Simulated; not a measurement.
# NO on Pt(100): change of the work function, part 3 of 5

Wanted: Δφ(θ) for NO/Pt(100), starting from the bridge site.

Plane-wave DFT, PBE-D3(BJ), built-in PAW (the session's first sound run).

So far, work function, upper face (eV): step 2 (the clean slab) 5.63; step 3 (38 atoms, coverage 0.111 ML, cell 3x3) 5.63.

## Step 4: The covered slab, k-mesh 6×6×1, coverage 0.25 ML

System of this step: NO/Pt(100). The cell holds 18 atoms: 16 Pt, 1 N and 1 O. Cell: a = 5.544 Å, b = 5.544 Å, c = 26.580 Å, α = 90.0°, β = 90.0°, γ = 90.0°. Vacuum lies along c.

Another coverage, to see how the dipoles act on each other as their distance changes.

File input.yaml:

```yaml
crystal:
  lattice:
    - [5.5437171646, 0.0, 0.0]
    - [0.0, 5.5437171646, 0.0]
    - [0.0, 0.0, 26.5801813731]
  atoms:
    - { symbol: Pt, position: [0.25, 0.25, 0.338598141] }
    - { symbol: Pt, position: [0.0, 0.0, 0.4123372917] }
    - { symbol: Pt, position: [0.25, 0.25, 0.486118631] }
    - { symbol: Pt, position: [0.0, 0.0, 0.559161661] }
    - { symbol: Pt, position: [0.25, 0.75, 0.338598141] }
    - { symbol: Pt, position: [0.0, 0.5, 0.4123372917] }
    - { symbol: Pt, position: [0.25, 0.75, 0.486118631] }
    - { symbol: Pt, position: [0.0, 0.5, 0.559161661] }
    - { symbol: Pt, position: [0.75, 0.25, 0.338598141] }
    - { symbol: Pt, position: [0.5, 0.0, 0.4123372917] }
    - { symbol: Pt, position: [0.75, 0.25, 0.486118631] }
    - { symbol: Pt, position: [0.5, 0.0, 0.559161661] }
    - { symbol: Pt, position: [0.75, 0.75, 0.338598141] }
    - { symbol: Pt, position: [0.5, 0.5, 0.4123372917] }
    - { symbol: Pt, position: [0.75, 0.75, 0.486118631] }
    - { symbol: Pt, position: [0.5, 0.5, 0.559161661] }
    - { symbol: "N", position: [0.25, 0.0, 0.6170078805] }
    - { symbol: O, position: [0.25, 0.0, 0.661401859] }
kpoints:
  mp_grid: { grid: [6, 6, 1] }
hamiltonian:
  xc: pbe
  dispersion: d3bj
scf:
  occupations: { method: fermi_dirac, width: 0.1 }
  convergence: { dr2_threshold: 1.0e-08 }
efield:
  axis: 3
  dipole_correction: true
  ramp_position: 0.97
  ramp_width: 0.06
relax:
  f_tol: 0.02
  max_steps: 60
  constraints: [{ sites: [0, 1, 4, 5, 8, 9, 12, 13] }]
output:
  bader: true
  dos: { projected: true, e_range: [-8, 4] }
  write_potential: true
  write_density: true
  volumetric_format: npy
  elf: true
```

Command:

```
$ dft run input.yaml --threads 4 --pin off --max-ram 12288MiB --backend cpu --events-out ev --progress --plain --runs-dir out
```

Numbers of over 12 decimals in the logs are rounded to 6 here.

The program printed:

```text
[...]
Crystal: 18 atoms, lattice volume = 816.883 Å³
Basis set: ecut = 420 eV, 15997 PW (Γ), exchange–correlation on 80×80×360 points (8 copies of the dense FFT grid, shifted against one another)
Bands: 180, of which v1, the nominal top of the filled ones, is band 150 counted from 1 (149 counted from 0)
Symmetry: 4 space group operations
[...]
k-points: 16 of 36
[...]
SCF iter   1: F=—  HF=-201320.857423 eV  |F-HF|=—  |Δ(HF+E_count)|=         —  Δρ=1.00e-2  dr2=9.51e0  ethr=1.77e-3  p=-0.065 e·Å  D=-1.43e-2 V/Å  ΔV_dip=0.38 eV  dr2_dipole=3.29e0  V_vac-E_F(+/−)=5.49/5.11 eV  ⟨swp⟩=7.8  Hψ=12529  notcnv=0  defer=109
[...]
SCF iter  13: F=-201320.641589 eV  HF=-201320.641589 eV  |F-HF|=2.56e-8  |Δ(HF+E_count)|=   1.56e-8  Δρ=4.09e-7  dr2=3.74e-9  ethr=3.34e-12  p=0.051 e·Å  D=1.12e-2 V/Å  ΔV_dip=-0.30 eV  dr2_dipole=1.63e-10  V_vac-E_F(+/−)=5.36/5.66 eV  ⟨swp⟩=17.6  Hψ=21255  notcnv=0
SCF 1 converged in 13 iterations: F = -201320.641589 eV  dr2 = 3.74e-9
[...]
relax step   1: F+E_penalty+E_count = -201320.64158914 eV  Δ(F+E_penalty+E_count) = +0.000e0 eV  max|allowed force component| = 1.534e0 eV/Å  Δτ_max = 0.0000 Å  (13 SCF iters, accepted)
[...]
SCF iter  12: F=-201320.894870 eV  HF=-201320.894870 eV  |F-HF|=3.19e-8  |Δ(HF+E_count)|=   6.45e-8  Δρ=5.56e-7  dr2=7.75e-9  ethr=1.59e-12  p=0.030 e·Å  D=6.75e-3 V/Å  ΔV_dip=-0.18 eV  dr2_dipole=2.26e-11  V_vac-E_F(+/−)=5.48/5.66 eV  ⟨swp⟩=15.0  Hψ=21536  notcnv=0
SCF 2 converged in 12 iterations: F = -201320.894870 eV  dr2 = 7.75e-9
[...]
relax step   2: F+E_penalty+E_count = -201320.89486975 eV  Δ(F+E_penalty+E_count) = -2.533e-1 eV  max|allowed force component| = 1.249e0 eV/Å  Δτ_max = 0.1913 Å  (12 SCF iters, accepted)
SCF iter   1: F=—  HF=-201320.984602 eV  |F-HF|=—  |Δ(HF+E_count)|=         —  Δρ=7.21e-3  dr2=2.62e-1  ethr=2.89e-4  p=0.030 e·Å  D=6.75e-3 V/Å  ΔV_dip=-0.18 eV  dr2_dipole=3.78e-4  V_vac-E_F(+/−)=5.48/5.66 eV  ⟨swp⟩=4.0  Hψ=7376  notcnv=0  defer=171
[...]
SCF iter  11: F=-201320.958556 eV  HF=-201320.958556 eV  |F-HF|=4.32e-8  |Δ(HF+E_count)|=   7.59e-8  Δρ=6.23e-7  dr2=8.26e-9  ethr=3.34e-12  p=0.013 e·Å  D=2.94e-3 V/Å  ΔV_dip=-0.08 eV  dr2_dipole=2.50e-10  V_vac-E_F(+/−)=5.58/5.66 eV  ⟨swp⟩=15.6  Hψ=20548  notcnv=0
SCF 3 converged in 11 iterations: F = -201320.958556 eV  dr2 = 8.26e-9
relax step   3: F+E_penalty+E_count = -201320.95855650 eV  Δ(F+E_penalty+E_count) = -6.369e-2 eV  max|allowed force component| = 6.461e-1 eV/Å  Δτ_max = 0.0957 Å  (11 SCF iters, accepted)
[...]
relax step   4: F+E_penalty+E_count = -201320.96637704 eV  Δ(F+E_penalty+E_count) = -7.821e-3 eV  max|allowed force component| = 2.060e-1 eV/Å  Δτ_max = 0.0442 Å  (10 SCF iters, accepted)
[...]
relax step   5: F+E_penalty+E_count = -201320.96673993 eV  Δ(F+E_penalty+E_count) = -3.629e-4 eV  max|allowed force component| = 2.357e-2 eV/Å  Δτ_max = 0.0051 Å  (7 SCF iters, accepted)
SCF iter   1: F=—  HF=-201320.967506 eV  |F-HF|=—  |Δ(HF+E_count)|=         —  Δρ=5.91e-5  dr2=1.87e-5  ethr=4.81e-8  p=0.011 e·Å  D=2.52e-3 V/Å  ΔV_dip=-0.07 eV  dr2_dipole=1.72e-6  V_vac-E_F(+/−)=5.59/5.66 eV  ⟨swp⟩=3.0  Hψ=4893  notcnv=0
[...]
SCF iter   5: F=-201320.966748 eV  HF=-201320.966748 eV  |F-HF|=3.29e-8  |Δ(HF+E_count)|=   2.78e-8  Δρ=7.20e-7  dr2=9.49e-9  ethr=3.34e-12  p=0.012 e·Å  D=2.59e-3 V/Å  ΔV_dip=-0.07 eV  dr2_dipole=2.90e-12  V_vac-E_F(+/−)=5.59/5.66 eV  ⟨swp⟩=11.2  Hψ=21270  notcnv=0
SCF 6 converged in 5 iterations: F = -201320.966748 eV  dr2 = 9.49e-9
relax step   6: F+E_penalty+E_count = -201320.96674801 eV  Δ(F+E_penalty+E_count) = -8.088e-6 eV  max|allowed force component| = 7.325e-4 eV/Å  Δτ_max = 0.0008 Å  (5 SCF iters, accepted)
[...]
SCF converged after 5 iterations
Free energy (F): -201320.966748 eV
[...]
Internal energy: -201320.137467 eV  (E = F + TS)
E sigma→0 (E₀):  -201320.552107 eV
Entropy (-TS):   -0.829281 eV (-46.071 meV/atom)
Fermi energy:    3.198273 eV
Dipole field:    D = 0.002593 V/Å  (p = 0.011706 e·Å, saw-weighted, corrected)
Work function:   Φ+ = 5.5884 eV   Φ− = 5.6573 eV
[...]
--- Forces (eV/Å), atoms counted from 1 ---
  atom   1  Pt     0.00000000    -0.03656806     0.01390874
  atom   2  Pt     0.01009905     0.00000000     0.03086130
  atom   3  Pt     0.00000000    -0.00003821    -0.00030663
  atom   4  Pt     0.00030153     0.00000000     0.00017429
  atom   5  Pt     0.00000000     0.03656806     0.01390874
  atom   6  Pt    -0.06286767     0.00000000    -0.18166151
  atom   7  Pt     0.00000000     0.00003821    -0.00030663
  atom   8  Pt     0.00073249     0.00000000     0.00001150
  atom   9  Pt     0.00000000    -0.01153989     0.13681965
  atom  10  Pt    -0.01009905     0.00000000     0.03086130
  atom  11  Pt     0.00000000     0.00016572     0.00015214
  atom  12  Pt    -0.00030153     0.00000000     0.00017429
  atom  13  Pt     0.00000000     0.01153989     0.13681965
  atom  14  Pt     0.06286767     0.00000000    -0.18166151
  atom  15  Pt     0.00000000    -0.00016572     0.00015214
  atom  16  Pt    -0.00073249     0.00000000     0.00001150
  atom  17  N      0.00000000     0.00000000    -0.00016276
  atom  18  O      0.00000000     0.00000000     0.00023024
  max |Σ_I F_I| component: 1.36e-5 eV/Å
--- Band table (eV; the first three rows and the last of 16) ---
  k-point 0: bands = [... 146 lower, 3.3569, 3.3869, 3.6572, 3.7096, 3.7289, 3.7338, 3.7715, 4.1698, ... 26 higher]
  k-point 1: bands = [... 146 lower, 3.1672, 3.2385, 3.3349, 3.3733, 3.4460, 3.6414, 3.6626, 3.9011, ... 26 higher]
  k-point 2: bands = [... 146 lower, 3.1195, 3.1257, 3.1389, 3.2830, 3.3169, 3.3431, 3.4652, 3.4851, ... 26 higher]
  k-point 15: bands = [... 146 lower, 2.4015, 2.4220, 2.7703, 2.9436, 3.2203, 3.2551, 3.2749, 3.3176, ... 26 higher]
--- Relaxed structure (6 steps of the walk, 6 accepted, 0 SCFs on fresh bases) ---
  F+E_penalty+E_count = -201320.96674801 eV   max|allowed force component| = 7.325e-4 eV/Å
  atoms:
    - { symbol: Pt, position: [0.25, 0.25, 0.338598] }
    - { symbol: Pt, position: [0.0, 0.0, 0.412337] }
    - { symbol: Pt, position: [0.25, 0.247812, 0.486220] }
    - { symbol: Pt, position: [-0.00986293, 0.0, 0.565689] }
    - { symbol: Pt, position: [0.25, 0.75, 0.338598] }
    - { symbol: Pt, position: [0.0, 0.5, 0.412337] }
    - { symbol: Pt, position: [0.25, 0.752188, 0.486220] }
    - { symbol: Pt, position: [0.000372916, 0.5, 0.558414] }
    - { symbol: Pt, position: [0.75, 0.25, 0.338598] }
    - { symbol: Pt, position: [0.5, 0.0, 0.412337] }
    - { symbol: Pt, position: [0.75, 0.244753, 0.487083] }
    - { symbol: Pt, position: [0.509863, 0.0, 0.565689] }
    - { symbol: Pt, position: [0.75, 0.75, 0.338598] }
    - { symbol: Pt, position: [0.5, 0.5, 0.412337] }
    - { symbol: Pt, position: [0.75, 0.755247, 0.487083] }
    - { symbol: Pt, position: [0.499627, 0.5, 0.558414] }
    - { symbol: N, position: [0.25, 0.0, 0.616020] }
    - { symbol: O, position: [0.25, 0.0, 0.660567] }
--- Bader charges: 18 sites ---
  site symbol  charge [e]  shift [e]
     0     Pt     -0.0536     0.0000
     1     Pt      0.0525     0.0000
     2     Pt      0.0300     0.0000
     3     Pt      0.1717     0.0006
     4     Pt     -0.0536     0.0000
     5     Pt      0.0513     0.0000
     6     Pt      0.0300     0.0000
     7     Pt     -0.0681     0.0000
     8     Pt     -0.0500     0.0000
     9     Pt      0.0525     0.0000
    10     Pt      0.0005     0.0000
    11     Pt      0.1717     0.0006
    12     Pt     -0.0501     0.0000
    13     Pt      0.0512     0.0000
    14     Pt      0.0005     0.0000
    15     Pt     -0.0681     0.0000
    16      N      0.0605     0.0046
    17      O     -0.3291     0.0033
  estimated error of the sums over rays = 4.6e-4 e
```

It took 9 min on 4 threads of Arm Neoverse V1, shared host; peak memory 4.2 GiB.

The steps of the relaxation:

| step | energy less that of the first step (eV) | largest force component (eV/Å) |
| --- | --- | --- |
| 1 | 0.0000 | 1.5344 |
| 2 | -0.2533 | 1.2492 |
| 3 | -0.3170 | 0.6461 |
| 4 | -0.3248 | 0.2060 |
| 5 | -0.3252 | 0.0236 |
| 6 | -0.3252 | 0.0007 |

Forces are held to the 4 operations that the run works with; a distortion that breaks them can't arise in this run.

The atoms that moved most (Å):

| atom | dx | dy | dz | length |
| --- | --- | --- | --- | --- |
| Pt12 | 0.055 | 0.000 | 0.174 | 0.182 |
| Pt4 | -0.055 | 0.000 | 0.174 | 0.182 |
| Pt15 | 0.000 | 0.029 | 0.026 | 0.039 |
| Pt11 | 0.000 | -0.029 | 0.026 | 0.039 |
| N17 | 0.000 | 0.000 | -0.026 | 0.026 |
| O18 | 0.000 | 0.000 | -0.022 | 0.022 |
| Pt8 | 0.002 | 0.000 | -0.020 | 0.020 |
| Pt16 | -0.002 | 0.000 | -0.020 | 0.020 |

The relaxed structure:

```
Pt N O
1.0
     5.54372    0.00000    0.00000
     0.00000    5.54372    0.00000
     0.00000    0.00000   26.58018
Pt N O
16 1 1
Direct
  0.25000 0.25000 0.33860
  0.00000 0.00000 0.41234
  0.25000 0.24781 0.48622
  0.99014 0.00000 0.56569
  0.25000 0.75000 0.33860
  0.00000 0.50000 0.41234
  0.25000 0.75219 0.48622
  0.00037 0.50000 0.55841
  0.75000 0.25000 0.33860
  0.50000 0.00000 0.41234
  0.75000 0.24475 0.48708
  0.50986 0.00000 0.56569
  0.75000 0.75000 0.33860
  0.50000 0.50000 0.41234
  0.75000 0.75525 0.48708
  0.49963 0.50000 0.55841
  0.25000 0.00000 0.61602
  0.25000 0.00000 0.66057
```

This step gave:

```yaml
energy_at_zero_smearing: -201320.5521 eV
work_function_upper_face: 5.588 eV
work_function_lower_face: 5.657 eV
dipole_along_the_normal: 0.01171 e·Å
step_between_the_vacuum_levels: -0.06893 eV
```

The density of states has structure finer than the step of the table below, so its rows give means over 0.25 eV, whole bins alone (the curve runs from -8 to 1.98 eV). Peaks (eV: height): -7.910: 39.5, -4.660: 37.2, -3.370: 49.8, -3.070: 40.7, -2.170: 33.9, -0.450: 32.3, 0.030: 36.5.

Table of density of states by energy, zero at the Fermi level; means over each step:

| energy (eV) | density of states (states/eV a cell) |
| --- | --- |
| -7.75 | 3.61 |
| -7.50 | 2.75 |
| -7.25 | 3.98 |
| -7.00 | 3.92 |
| -6.75 | 9.14 |
| -6.50 | 10.0 |
| -6.25 | 13.7 |
| -6.00 | 19.1 |
| -5.75 | 20.9 |
| -5.50 | 21.3 |
| -5.25 | 18.3 |
| -5.00 | 18.6 |
| -4.75 | 17.5 |
| -4.50 | 21.0 |
| -4.25 | 22.5 |
| -4.00 | 24.7 |
| -3.75 | 20.8 |
| -3.50 | 31.4 |
| -3.25 | 34.1 |
| -3.00 | 25.3 |
| -2.75 | 18.9 |
| -2.50 | 22.9 |
| -2.25 | 31.2 |
| -2.00 | 24.9 |
| -1.75 | 24.9 |
| -1.50 | 26.5 |
| -1.25 | 28.5 |
| -1.00 | 26.0 |
| -0.75 | 30.0 |
| -0.50 | 26.6 |
| -0.25 | 21.7 |
| 0.00 | 30.1 |
| 0.25 | 16.1 |
| 0.50 | 9.55 |
| 0.75 | 8.26 |
| 1.00 | 7.89 |
| 1.25 | 8.14 |
| 1.50 | 4.76 |
| 1.75 | 7.00 |

Projected DOS per atom over height of the atomic layer and energy from the Fermi level. Layers: Pt4 Pt4 Pt4 Pt4 N O from below.

Ten even steps from '_' (0.04 states/eV) to '@' (2.42 states/eV), each cell a mean:
```
__..__....__
______..++--
........::..
--::::::..__
####**==____
%%**++++____
@@++++##__..
%%==++%%__..
##==++##__..
@@====%%__..
**----##__..
%%%%%%##__::
==++****__..
==**++++____
======++____
--++++==____
--##**--____
::##**::____
..====..____
__::::______
__....______
________%%**
```
Columns: height of the atomic layer (Å) from 9 to 17.6 (not evenly spaced); rows upwards: energy from the Fermi level (eV) from -7.96 to 1.95.

Valence density in the ca plane at fractional y = 0.000, with atoms of Pt and N and O within 0.2 Å of it. It is the smooth field of the valence electrons, not physical close to the nuclei.

Values in units of 1e0 e/Å³, 8 rows by 16 columns, each cell a mean:
```
0.2 2.2 5.7 0.5 0.2 1.8 6.6 0.6 0.0 0.0 0.0 0.0 0.0 0.0 0.0 0.0
0.3 0.4 0.6 0.3 0.3 0.4 0.8 0.2 0.0 0.0 0.0 0.0 0.0 0.0 0.0 0.0
0.3 0.6 1.3 0.3 0.3 0.6 1.7 0.2 0.0 0.0 0.0 0.0 0.0 0.0 0.0 0.0
0.2 3.0 7.6 0.6 0.2 2.4 8.4 0.8 0.0 0.0 0.0 0.0 0.0 0.0 0.0 0.0
0.2 2.2 5.7 0.5 0.2 1.6 5.3 0.9 0.4 0.2 0.0 0.0 0.0 0.0 0.0 0.0
0.3 0.4 0.6 0.3 0.3 0.3 0.7 2.7 4.0 1.9 0.0 0.0 0.0 0.0 0.0 0.0
0.3 0.6 1.3 0.3 0.3 0.4 1.2 2.1 2.8 1.3 0.0 0.0 0.0 0.0 0.0 0.0
0.2 3.0 7.6 0.6 0.2 2.3 7.5 0.8 0.2 0.1 0.0 0.0 0.0 0.0 0.0 0.0
```
Columns run along c (16.0 Å, from fractional 0.34 to 0.94 of the cell), rows up along a (5.5 Å). Atoms in or near the plane, at fractional coordinates: Pt at (0.41, 0.00), Pt at (0.57, 0.99), Pt at (0.41, 0.50), Pt at (0.57, 0.51), N at (0.62, 0.25), O at (0.66, 0.25).

Electrostatic potential energy in the ca plane at fractional y = 0.000, with atoms of Pt and N and O within 0.2 Å of it. With pseudopotentials it is smooth inside the atoms' cores, unlike the true potential.

Ten even steps from '0' (-71 eV) to '9' (9 eV), each cell a mean:
```
99973001689999840004899999999999999999999999
99986335799999863237999999999999999999999999
99998878999999987779999999999999999999999999
99999999999999998899999999999999999999999999
99998778999999987778999999999999999999999999
99986324799999863237999999999999999999999999
99973001589999840004899999999999999999999999
99972000589999840004899999999999999999999999
99984102699999862126889999999999999999999999
99998657899999987677557667999999999999999999
99999889999999999886103324899999999999999999
99999889999999999886103325899999999999999999
99997556899999986667657667999999999999999999
99984102699999862126899999999999999999999999
99972000589999840004899999999999999999999999
```
Columns run along c (16.0 Å, from fractional 0.34 to 0.94 of the cell; values clipped at the 3rd and 97th percentile), rows up along a (5.5 Å). Atoms in or near the plane, at fractional coordinates: Pt at (0.41, 0.00), Pt at (0.57, 0.99), Pt at (0.41, 0.50), Pt at (0.57, 0.51), N at (0.62, 0.25), O at (0.66, 0.25).

ELF in the ca plane at fractional y = 0.000, with atoms of Pt and N and O within 0.2 Å of it. It is the smooth field of the valence electrons, not physical close to the nuclei.

Values, 8 rows by 16 columns, each cell a mean:
```
0.20 0.40 0.58 0.25 0.19 0.34 0.61 0.34 0.04 0.04 0.01 0.00 0.00 0.00 0.00 0.00
0.27 0.25 0.29 0.25 0.28 0.27 0.34 0.26 0.05 0.00 0.00 0.00 0.00 0.00 0.00 0.00
0.25 0.27 0.35 0.25 0.26 0.26 0.39 0.27 0.05 0.00 0.00 0.00 0.00 0.00 0.00 0.00
0.18 0.46 0.63 0.26 0.16 0.40 0.65 0.35 0.05 0.12 0.02 0.00 0.00 0.00 0.00 0.00
0.20 0.40 0.58 0.25 0.17 0.37 0.54 0.44 0.41 0.64 0.08 0.00 0.00 0.00 0.00 0.00
0.27 0.25 0.29 0.25 0.26 0.23 0.28 0.57 0.63 0.78 0.13 0.00 0.00 0.00 0.00 0.00
0.25 0.27 0.35 0.25 0.24 0.25 0.31 0.64 0.65 0.78 0.12 0.00 0.00 0.00 0.00 0.00
0.18 0.46 0.63 0.26 0.15 0.43 0.62 0.34 0.26 0.51 0.07 0.00 0.00 0.00 0.00 0.00
```
Columns run along c (16.0 Å, from fractional 0.34 to 0.94 of the cell), rows up along a (5.5 Å). Atoms in or near the plane, at fractional coordinates: Pt at (0.41, 0.00), Pt at (0.57, 0.99), Pt at (0.41, 0.50), Pt at (0.57, 0.51), N at (0.62, 0.25), O at (0.66, 0.25).

The relaxation took 6 steps and lowered the energy by 0.33 eV; the largest force on the free atoms ends at 7.3e-4 eV/Å.

By hand: a sheet of dipoles makes a step −p/(ε₀A) in the electron's potential. With e/ε₀ = 180.95 V·Å, p = 0.01171 e·Å and A = 30.73 Å², that is −180.95 × (0.01171) / 30.73 = -0.069 eV, and the two vacuum levels of the run differ by -0.069 eV.

The covered face has 5.59 eV, -0.04 eV against the clean one; the bare back face has moved by +0.02 eV, a measure of how thin the slab is.

## Step 5: Adsorbate added, k-mesh 6×6×1, coverage 0.5 ML

System of this step: NO/Pt(100). The cell holds 20 atoms: 16 Pt, 2 N and 2 O. Cell: a = 5.544 Å, b = 5.544 Å, c = 26.580 Å, α = 90.0°, β = 90.0°, γ = 90.0°. Vacuum lies along c.

Another coverage, to see how the dipoles act on each other as their distance changes.

Edit input.yaml of step 4 so:

```diff
@@ -23,3 +23,5 @@
     - { symbol: "N", position: [0.25, 0.0, 0.6170078805] }
+    - { symbol: "N", position: [0.75, 0.5, 0.6170078805] }
     - { symbol: O, position: [0.25, 0.0, 0.661401859] }
+    - { symbol: O, position: [0.75, 0.5, 0.661401859] }
 kpoints:
@@ -47,2 +49 @@
   volumetric_format: npy
-  elf: true
```

The program printed:

```text
[...]
Crystal: 20 atoms, lattice volume = 816.883 Å³
Basis set: ecut = 420 eV, 15997 PW (Γ), exchange–correlation on 80×80×360 points (8 copies of the dense FFT grid, shifted against one another)
Bands: 186, of which v1, the nominal top of the filled ones, is band 155 counted from 1 (154 counted from 0)
Symmetry: 8 space group operations
[...]
2     Pt     -0.0269     0.0000
     3     Pt      0.1643     0.0006
     4     Pt     -0.0491     0.0000
     5     Pt      0.0497     0.0000
     6     Pt     -0.0269     0.0000
     7     Pt      0.1643     0.0006
[...]
16      N      0.0559     0.0044
    17      N      0.0559     0.0044
    18      O     -0.3319     0.0032
    19      O     -0.3319     0.0032
  estimated error of the sums over rays = 4.0e-4 e
[key lines of the parts left out:]
SCF converged after 5 iterations
Free energy (F): -202271.184964 eV
Fermi energy:    3.492019 eV
Dipole field:    D = 0.004790 V/Å  (p = 0.021624 e·Å, saw-weighted, corrected)
Work function:   Φ+ = 5.5506 eV   Φ− = 5.6779 eV
```

It took 8.4 min on 4 threads; peak memory 4.3 GiB; 33 min of CPU time.

The steps of the relaxation:

| step | energy less that of the first step (eV) | largest force component (eV/Å) |
| --- | --- | --- |
| 1 | 0.0000 | 1.3974 |
| 2 | -0.3290 | 1.2000 |
| 3 | -0.4939 | 0.5595 |
| 4 | -0.5056 | 0.1300 |
| 5 | -0.5059 | 0.0343 |
| 6 | -0.5059 | 0.0003 |

The run keeps the 8 symmetry operations that it works with, so distortions that break them were not tested.

The atoms that moved most (Å):

| atom | dx | dy | dz | length |
| --- | --- | --- | --- | --- |
| Pt12 | 0.044 | 0.000 | 0.127 | 0.134 |
| Pt4 | -0.044 | 0.000 | 0.127 | 0.134 |
| Pt8 | 0.044 | 0.000 | 0.127 | 0.134 |
| Pt16 | -0.044 | 0.000 | 0.127 | 0.134 |
| N18 | 0.000 | 0.000 | -0.059 | 0.059 |
| N17 | 0.000 | 0.000 | -0.059 | 0.059 |
| O20 | 0.000 | 0.000 | -0.053 | 0.053 |
| O19 | 0.000 | 0.000 | -0.053 | 0.053 |

Final coordinates:

```xyz
20
Lattice="5.5437 0.0000 0.0000 0.0000 5.5437 0.0000 0.0000 0.0000 26.5802" Properties=species:S:1:pos:R:3
Pt    1.3859    1.3859    9.0000
Pt    0.0000    0.0000   10.9600
Pt    1.3859    1.4084   12.9452
Pt   -0.0437    0.0000   14.9898
Pt    1.3859    4.1578    9.0000
Pt    0.0000    2.7719   10.9600
Pt    1.3859    4.1353   12.9452
Pt    0.0437    2.7719   14.9898
Pt    4.1578    1.3859    9.0000
Pt    2.7719    0.0000   10.9600
Pt    4.1578    1.3634   12.9452
Pt    2.8155    0.0000   14.9898
Pt    4.1578    4.1578    9.0000
Pt    2.7719    2.7719   10.9600
Pt    4.1578    4.1803   12.9452
Pt    2.7282    2.7719   14.9898
N     1.3859    0.0000   16.3414
N     4.1578    2.7719   16.3414
O     1.3859    0.0000   17.5267
O     4.1578    2.7719   17.5267
```

The relaxation took 6 steps and lowered the energy by 0.51 eV; the largest force on the free atoms ends at 3.4e-4 eV/Å.

The covered face has 5.55 eV, -0.08 eV against the clean one; the bare back face has moved by +0.04 eV, a measure of how thin the slab is.

(Part 3 of 5 ends here.)

[Logs are printed without paths, hosts, clocks, repeated set-up lines and the standing remarks that a program may print on its own settings, such as how far it seeks lower states.]

[Hosts, paths, dates, database ids (printed as entryN), source tags and the programs' standing remarks are cut or masked in the printed files.]

[Maps of the electrostatic potential energy from the program leave out the sawtooth potential of an applied field or a dipole correction, so their vacuum need not be flat; planar profiles and work functions include it.]
